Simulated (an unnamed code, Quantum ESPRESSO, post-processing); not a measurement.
# Gate doping of 1T-HfO2, 1 layer, part 4 of 7

How rigid are the bands of 1T-HfO2, 1 layer under field-effect doping?

Quantum ESPRESSO 7.5; plane-wave DFT, LDA, GBRV ultrasoft pseudopotentials; geometry by the unnamed code with PAW datasets.

So far. Step 3 (Ground state: neutral sheet, no gate): The run needed 22 iterations to bring the estimated error under 1e-07 Ry. Step 6 (Bands along a path: neutral sheet, no gate): Along this path the valence top lies between K and Γ and the conduction bottom at M.

**7. Ground state: charge -0.0364 e against a gate**

gate = .true. adds a charged plate at zgate that balances tot_charge; a barrier (block_1 to block_2, block_height) keeps the electrons off it, and dipfield leaves the far side free of field. Negative tot_charge adds electrons. The total energies that the log prints beside a gate are not used here.

The input, g1.in:

```
&control
  prefix = 'g1'
  outdir = './out'
  pseudo_dir = './pseudo'
  calculation = 'scf'
  tprnfor = .true.
  tefield = .true.
  dipfield = .true.
  gate = .true.
/
&system
  ibrav = 0
  nat = 3
  ntyp = 2
  ecutwfc = 40
  ecutrho = 200
  occupations = 'smearing'
  smearing = 'fd'
  degauss = 0.004
  edir = 3
  emaxpos = 0.224555
  eopreg = 0.01
  eamp = 0.0
  zgate = 0.236555
  block = .true.
  block_1 = 0.154984
  block_2 = 0.318126
  block_height = 2.0
  tot_charge = -0.0364
  nbnd = 18
/
&electrons
  conv_thr = 1e-07
  mixing_beta = 0.4
  electron_maxstep = 120
  mixing_mode = 'local-TF'
  startingpot = 'file'
/
ATOMIC_SPECIES
  O   15.9990  o_lda_v1.2.uspp.F.UPF
  Hf  178.4900  hf_lda_v1.uspp.F.UPF
CELL_PARAMETERS angstrom
  3.25155018058187 0.00000000000000 -0.00000000000000
  -1.62577509029093 2.81592505806378 -0.00000000000000
  -0.00000000000000 -0.00000000000000 24.51859087590000
ATOMIC_POSITIONS crystal
  O   0.666666666667 0.333333333333 0.460436276589
  Hf  0.000000000000 0.000000000000 0.499999989377
  O   0.333333333333 0.666666666667 0.539563734035
K_POINTS automatic
  12 12 1 0 0 0
```

On the command line:

```
cp -r out/g0.save out/g1.save
OMP_NUM_THREADS=1 mpirun -n 4 pw.x -nk 4 -in g1.in > g1.out
```

Log:

```text
[banner, memory and clock lines left out]
Program PWSCF v.7.5 starts
[citation notice left out]

[...]
Message from routine setup:
[...]
bravais-lattice index     =            0
     lattice parameter (alat)  =       6.1445  a.u.
     unit-cell volume          =    1514.9687 (a.u.)^3
     number of atoms/cell      =            3
     number of atomic types    =            2
     number of electrons       =        24.04
     number of Kohn-Sham states=           18
     kinetic-energy cutoff     =      40.0000  Ry
     charge density cutoff     =     200.0000  Ry
     scf convergence threshold =      1.0E-07
     mixing beta               =       0.4000
     number of iterations used =            8  local-TF  mixing
     Exchange-correlation= SLA  PZ   NOGX NOGC
                           (   1   1   0   0   0   0   0)

[...]
PseudoPot. # 1 for O  read from file:
     ./pseudo/o_lda_v1.2.uspp.F.UPF
     Pseudo is Ultrasoft + core correction, Zval =  6.0
     Generated by new atomic code, or converted to UPF format
     Using radial grid of  737 points,  5 beta functions with:
                l(1) =   0
                l(2) =   0
                l(3) =   1
                l(4) =   1
                l(5) =   2
     Q(r) pseudized with  8 coefficients,  rinner =    0.900   0.900   0.900
                                                       0.900   0.900

     PseudoPot. # 2 for Hf read from file:
     ./pseudo/hf_lda_v1.uspp.F.UPF
     Pseudo is Ultrasoft + core correction, Zval = 12.0
     Generated by new atomic code, or converted to UPF format
     Using radial grid of  921 points,  8 beta functions with:
                l(1) =   0
                l(2) =   0
                l(3) =   0
                l(4) =   1
                l(5) =   1
                l(6) =   2
                l(7) =   2
                l(8) =   3
     Q(r) pseudized with  6 coefficients,  rinner =    1.200   1.200   1.200
                                                       1.200   1.200   1.200
                                                       1.200

     atomic species   valence    mass     pseudopotential
     O                 6.00    15.99900     O ( 1.00)
     Hf               12.00   178.49000     Hf( 1.00)

      6 Sym. Ops. (no inversion) found

                                    s                        frac. trans.

      isym =  1     identity

 cryst.   s( 1) = (     1          0          0      )
                  (     0          1          0      )
                  (     0          0          1      )

 cart.    s( 1) = (  1.0000000  0.0000000  0.0000000 )
                  (  0.0000000  1.0000000  0.0000000 )
                  (  0.0000000  0.0000000  1.0000000 )

      isym =  2     120 deg rotation - cryst. axis [0,0,1]

 cryst.   s( 2) = (     0          1          0      )
                  (    -1         -1          0      )
                  (     0          0          1      )

 cart.    s( 2) = ( -0.5000000 -0.8660254  0.0000000 )
                  (  0.8660254 -0.5000000  0.0000000 )
                  (  0.0000000  0.0000000  1.0000000 )

      isym =  3     120 deg rotation - cryst. axis [0,0,-1]

 cryst.   s( 3) = (    -1         -1          0      )
                  (     1          0          0      )
                  (     0          0          1      )

 cart.    s( 3) = ( -0.5000000  0.8660254  0.0000000 )
                  ( -0.8660254 -0.5000000  0.0000000 )
                  (  0.0000000  0.0000000  1.0000000 )

      isym =  4     inv. 180 deg rotation - cart. axis [1,0,0]

 cryst.   s( 4) = (    -1          0          0      )
                  (     1          1          0      )
                  (     0          0          1      )

 cart.    s( 4) = ( -1.0000000  0.0000000  0.0000000 )
                  (  0.0000000  1.0000000  0.0000000 )
                  (  0.0000000  0.0000000  1.0000000 )

      isym =  5     inv. 180 deg rotation - cryst. axis [0,1,0]

 cryst.   s( 5) = (     1          1          0      )
                  (     0         -1          0      )
                  (     0          0          1      )

 cart.    s( 5) = (  0.5000000  0.8660254  0.0000000 )
                  (  0.8660254 -0.5000000  0.0000000 )
                  (  0.0000000  0.0000000  1.0000000 )

      isym =  6     inv. 180 deg rotation - cryst. axis [1,1,0]

 cryst.   s( 6) = (     0         -1          0      )
                  (    -1          0          0      )
                  (     0          0          1      )

 cart.    s( 6) = (  0.5000000 -0.8660254  0.0000000 )
                  ( -0.8660254 -0.5000000  0.0000000 )
                  (  0.0000000  0.0000000  1.0000000 )

[...]
number of k points=    19  Fermi-Dirac smearing, width (Ry)=  0.0040
[...]
Dense  grid:    72323 G-vectors     FFT dimensions: (  27,  27, 216)

     Smooth grid:    51919 G-vectors     FFT dimensions: (  25,  25, 192)

     Adding charged plate to compensate the charge of the system - add_gatefield
     see PRB 89, 245406 (2014), works only for 2D systems perpendicular to z
                                i.e. 3rd lattice vector is (0,0,c)

        prefactor of the potential in [Ha a.u.]:    -0.006995
               position of the gate within cell:     0.23655
         ion-gate + gate-gate contribution to the total energy:    -3.002473
[...]
negative rho (up, down):  1.139E-01 0.000E+00

[...]
Dipole               -0.3138 Ry au,         -0.7976 Debye
[...]
total energy              =    -226.18490607 Ry
     estimated scf accuracy    <       0.00009879 Ry

     iteration #  6     ecut=    40.00 Ry     beta= 0.40
[...]
[...]
------------------
[...]
negative rho (up, down):  1.131E-01 0.000E+00

[...]
Dipole               -0.3077 Ry au,         -0.7820 Debye
[...]
total energy              =    -226.18489807 Ry
     estimated scf accuracy    <       0.00004598 Ry

[...]
iteration # 12     ecut=    40.00 Ry     beta= 0.40
[...]
[...]
------------------
[...]
negative rho (up, down):  1.106E-01 0.000E+00

[...]
Dipole               -0.3417 Ry au,         -0.8685 Debye
[...]
total energy              =    -226.18487257 Ry
     estimated scf accuracy    <       0.00000161 Ry

     iteration # 13     ecut=    40.00 Ry     beta= 0.40
[...]
[...]
------------------
[...]
negative rho (up, down):  1.105E-01 0.000E+00

[...]
Dipole               -0.3419 Ry au,         -0.8690 Debye
[...]
total energy              =    -226.18487283 Ry
     estimated scf accuracy    <       0.00000012 Ry

     iteration # 14     ecut=    40.00 Ry     beta= 0.40
[...]
[...]
------------------
[...]
negative rho (up, down):  1.105E-01 0.000E+00

[...]
Dipole               -0.3420 Ry au,         -0.8693 Debye
[...]
total energy              =    -226.18487274 Ry
     estimated scf accuracy    <       0.00000022 Ry

     iteration # 15     ecut=    40.00 Ry     beta= 0.40
[...]
[...]
------------------
[...]
negative rho (up, down):  1.105E-01 0.000E+00

[...]
Dipole               -0.3421 Ry au,         -0.8696 Debye
[...]
End of self-consistent calculation

          k = 0.0000 0.0000 0.0000 (  6525 PWs)   bands (ev):

   -65.0882 -33.9586 -33.5334 -33.5334 -21.8372 -19.9183  -8.6606  -8.6606
    -8.3256  -5.7807  -5.3521  -5.3521  -0.0507  -0.0507   0.1953   2.1759
     2.2864   2.5811

     occupation numbers
     1.0000   1.0000   1.0000   1.0000   1.0000   1.0000   1.0000   1.0000
     1.0000   1.0000   1.0000   1.0000   0.0008   0.0008   0.0000   0.0000
     0.0000   0.0000

          k = 0.0000 0.0962 0.0000 (  6465 PWs)   bands (ev):

   -65.0859 -33.9475 -33.5906 -33.5434 -21.7254 -19.9886  -8.6320  -8.5753
    -8.2457  -5.7329  -5.5931  -5.4521  -0.0664   0.1143   0.4192   2.2314
     2.3410   2.6846

     occupation numbers
     1.0000   1.0000   1.0000   1.0000   1.0000   1.0000   1.0000   1.0000
     1.0000   1.0000   1.0000   1.0000   0.0011   0.0000   0.0000   0.0000
     0.0000   0.0000

[...]
the Fermi energy is    -0.4377 ev

!    total energy              =    -226.18487278 Ry
     estimated scf accuracy    <       0.00000002 Ry
     smearing contrib. (-TS)   =      -0.00051285 Ry
     internal energy E=F+TS    =    -226.18435993 Ry

     The total energy is F=E-TS. E is the sum of the following terms:
     one-electron contribution =   -1366.17868533 Ry
     hartree contribution      =     684.12009257 Ry
     xc contribution           =     -89.71554555 Ry
     ewald contribution        =     548.59128034 Ry
     electric field correction =       0.00097083 Ry
     gate field correction     =      -3.00247279 Ry

     convergence has been achieved in  15 iterations

     negative rho (up, down):  1.105E-01 0.000E+00

     Forces acting on atoms (cartesian axes, Ry/au):

     atom    1 type  1   force =     0.00000000    0.00000000    0.01889863
     atom    2 type  2   force =     0.00000000    0.00000000    0.01254013
     atom    3 type  1   force =     0.00000000   -0.00000000   -0.03143876
     The non-local contrib.  to forces
     atom    1 type  1   force =     0.00000000    0.00000000    0.65852939
     atom    2 type  2   force =     0.00000000    0.00000000   -0.00991597
     atom    3 type  1   force =     0.00000000    0.00000000   -0.71821083
     The ionic contribution  to forces
     atom    1 type  1   force =    -0.00000000    0.00000000  -29.62396486
     atom    2 type  2   force =     0.00000000   -0.00000000   -0.00000800
     atom    3 type  1   force =     0.00000000   -0.00000000   29.62397286
     The local contribution  to forces
     atom    1 type  1   force =    -0.00000000    0.00000000   28.90543144
     atom    2 type  2   force =     0.00000000    0.00000000   -0.12360226
     atom    3 type  1   force =     0.00000000   -0.00000000  -29.00607485
     The core correction contribution to forces
     atom    1 type  1   force =    -0.00000000    0.00000000   -0.00156135
     atom    2 type  2   force =     0.00000000    0.00000000   -0.00132555
     atom    3 type  1   force =     0.00000000   -0.00000000    0.00194187
     The Hubbard contrib.    to forces
     atom    1 type  1   force =     0.00000000    0.00000000    0.00000000
     atom    2 type  2   force =     0.00000000    0.00000000    0.00000000
     atom    3 type  1   force =     0.00000000    0.00000000    0.00000000
     The SCF correction term to forces
     atom    1 type  1   force =    -0.00000000    0.00000000   -0.00006314
     atom    2 type  2   force =     0.00000000   -0.00000000   -0.00025804
     atom    3 type  1   force =    -0.00000000   -0.00000000   -0.00031151

     Gate contribution to forces:
     atom    1 type  1   force =     0.00000000    0.00000000    0.04635313
     atom    2 type  2   force =     0.00000000    0.00000000    0.07942283
     atom    3 type  1   force =     0.00000000    0.00000000    0.03306969

     Total force =     0.038766     Total SCF correction =     0.000409

[...]
```

Numbers from this step:

```
Fermi energy : -0.4377 eV
```

The run needed 15 iterations to bring the estimated error under 1e-07 Ry.

**8. Density by pp.x**

The input, g1.rho.in:

```
&inputpp
  prefix = 'g1'
  outdir = './out'
  filplot = 'g1.rho.dat'
  plot_num = 0
/
```

On the command line:

```
OMP_NUM_THREADS=1 mpirun -n 4 pp.x -in g1.rho.in > g1.rho.out
```

This step gave:

| Item | Value |
| --- | --- |
| electrons by integration | 24.04 e |

The density integrates to 24.036 electrons, as the 24.04 of the input ask.

**9. Electrostatic potential**

The potential should show the barrier, the kink at the plate, the step of the dipole correction and a flat far side.

The input, g1.pot.in:

```
&inputpp
  prefix = 'g1'
  outdir = './out'
  filplot = 'g1.pot.dat'
  plot_num = 11
/
```

On the command line:

```
OMP_NUM_THREADS=1 mpirun -n 4 pp.x -in g1.pot.in > g1.pot.out
```

Log:

```text
[banner, memory and clock lines left out]
Program POST-PROC v.7.5 starts
[citation notice left out]

[...]
./out/g1.save/

[...]
negative rho (up, down):  1.105E-01 0.000E+00

     Adding external electric field

     Computed dipole along edir(3) :
        Dipole               -0.3421 Ry au,         -0.8696 Debye
        Dipole field         -0.0028 Ry au,

        Potential amp.        0.2603 Ry
        Total length         45.8701 bohr

     Calling punch_plot, plot_num =  11

     Adding external electric field

     Computed dipole along edir(3) :
        Dipole               -0.3421 Ry au,         -0.8696 Debye
        Dipole field         -0.0028 Ry au,

        Potential amp.        0.2603 Ry
        Total length         45.8701 bohr

     Writing data to file  g1.pot.dat
     Message from routine chdens:
     namelist plot not found or invalid, exiting
```

Electrostatic potential energy of an electron, with the sawtooth; zero at the Fermi level. Potential energy, planar mean against z:

```
z (Å)  potential energy, planar mean (eV)
  0.0                                3.65
  0.5                                3.65
  1.0                                3.65
  1.5                                3.65
  2.0                                3.65
  2.5                                3.65
  3.0                                3.65
  3.5                                3.65
  4.0                                24.8
  4.5                                30.9
  5.0                                30.9
  5.5                                30.5
  6.0                                27.4
  6.5                                27.8
  7.0                                28.1
  7.5                                28.1
  8.0                                1.66
  8.5                                2.02
  9.0                                2.37
  9.5                                2.68
 10.0                                2.78
 10.5                                1.72
 11.0                               -5.76
 11.5                               -12.7
 12.0                               -9.91
 12.5                               -9.81
 13.0                               -12.5
 13.5                               -6.03
 14.0                                1.95
 14.5                                3.37
 15.0                                3.60
 15.5                                3.64
 16.0                                3.65
 16.5                                3.65
 17.0                                3.65
 17.5                                3.65
 18.0                                3.65
 18.5                                3.65
 19.0                                3.65
 19.5                                3.65
 20.0                                3.65
 20.5                                3.65
 21.0                                3.65
 21.5                                3.65
 22.0                                3.65
 22.5                                3.65
 23.0                                3.65
 23.5                                3.65
 24.0                                3.65
```

**10. Induced charge**

The planar mean oscillates, so the rows of the table below give means over windows of 1 Å about each position, cut where the curve ends. Its maxima inside the range that stand out by 2 % of the span (Å: e/Å³): 10.7: 0.00255, 11.5: 0.00157, 12.3: -7.7e-5, 13.1: 4.8e-4. Its minima: 11.2: 0.00124, 12.0: -1.5e-4, 12.6: -1.5e-4.

Table of planar mean by z; means over each step:

```
z (Å)  planar mean (e/Å³)
    6             -4.5e-8
    7             -7.7e-7
    8              9.7e-6
    9              1.9e-4
   10             0.00137
   11             0.00184
   12              2.5e-4
   13              2.7e-4
   14              5.3e-5
   15             -1.3e-5
   16             -8.5e-7
   17             -2.1e-8
```

Table of running integral, electrons below z by z:

z (Å), running integral, electrons below z (e/Å²) and a bar from the least value:
```
        8    0.00000 
        9    0.00006 
       10    0.00069 #####
       11    0.00281 #####################
       12    0.00371 ############################
       13    0.00375 ############################
       14    0.00401 ##############################
       15    0.00398 ##############################
       16    0.00398 ##############################
       17    0.00398 ##############################
       18    0.00398 ##############################
       19    0.00398 ##############################
       20    0.00398 ##############################
       21    0.00398 ##############################
       22    0.00398 ##############################
       23    0.00398 ##############################
       24    0.00398 ##############################
```

[end of part 4 of 7]

[Logs are printed without paths, hosts, clocks, repeated set-up lines and the standing remarks that a program may print on its own settings, such as how far it seeks lower states.]

[Hosts, paths, dates, database ids (printed as entryN), source tags and the programs' standing remarks are cut or masked in the printed files.]

[Maps of the electrostatic potential energy from the unnamed code leave out the sawtooth potential of an applied field or a dipole correction, so their vacuum need not be flat; planar profiles and work functions include it.]
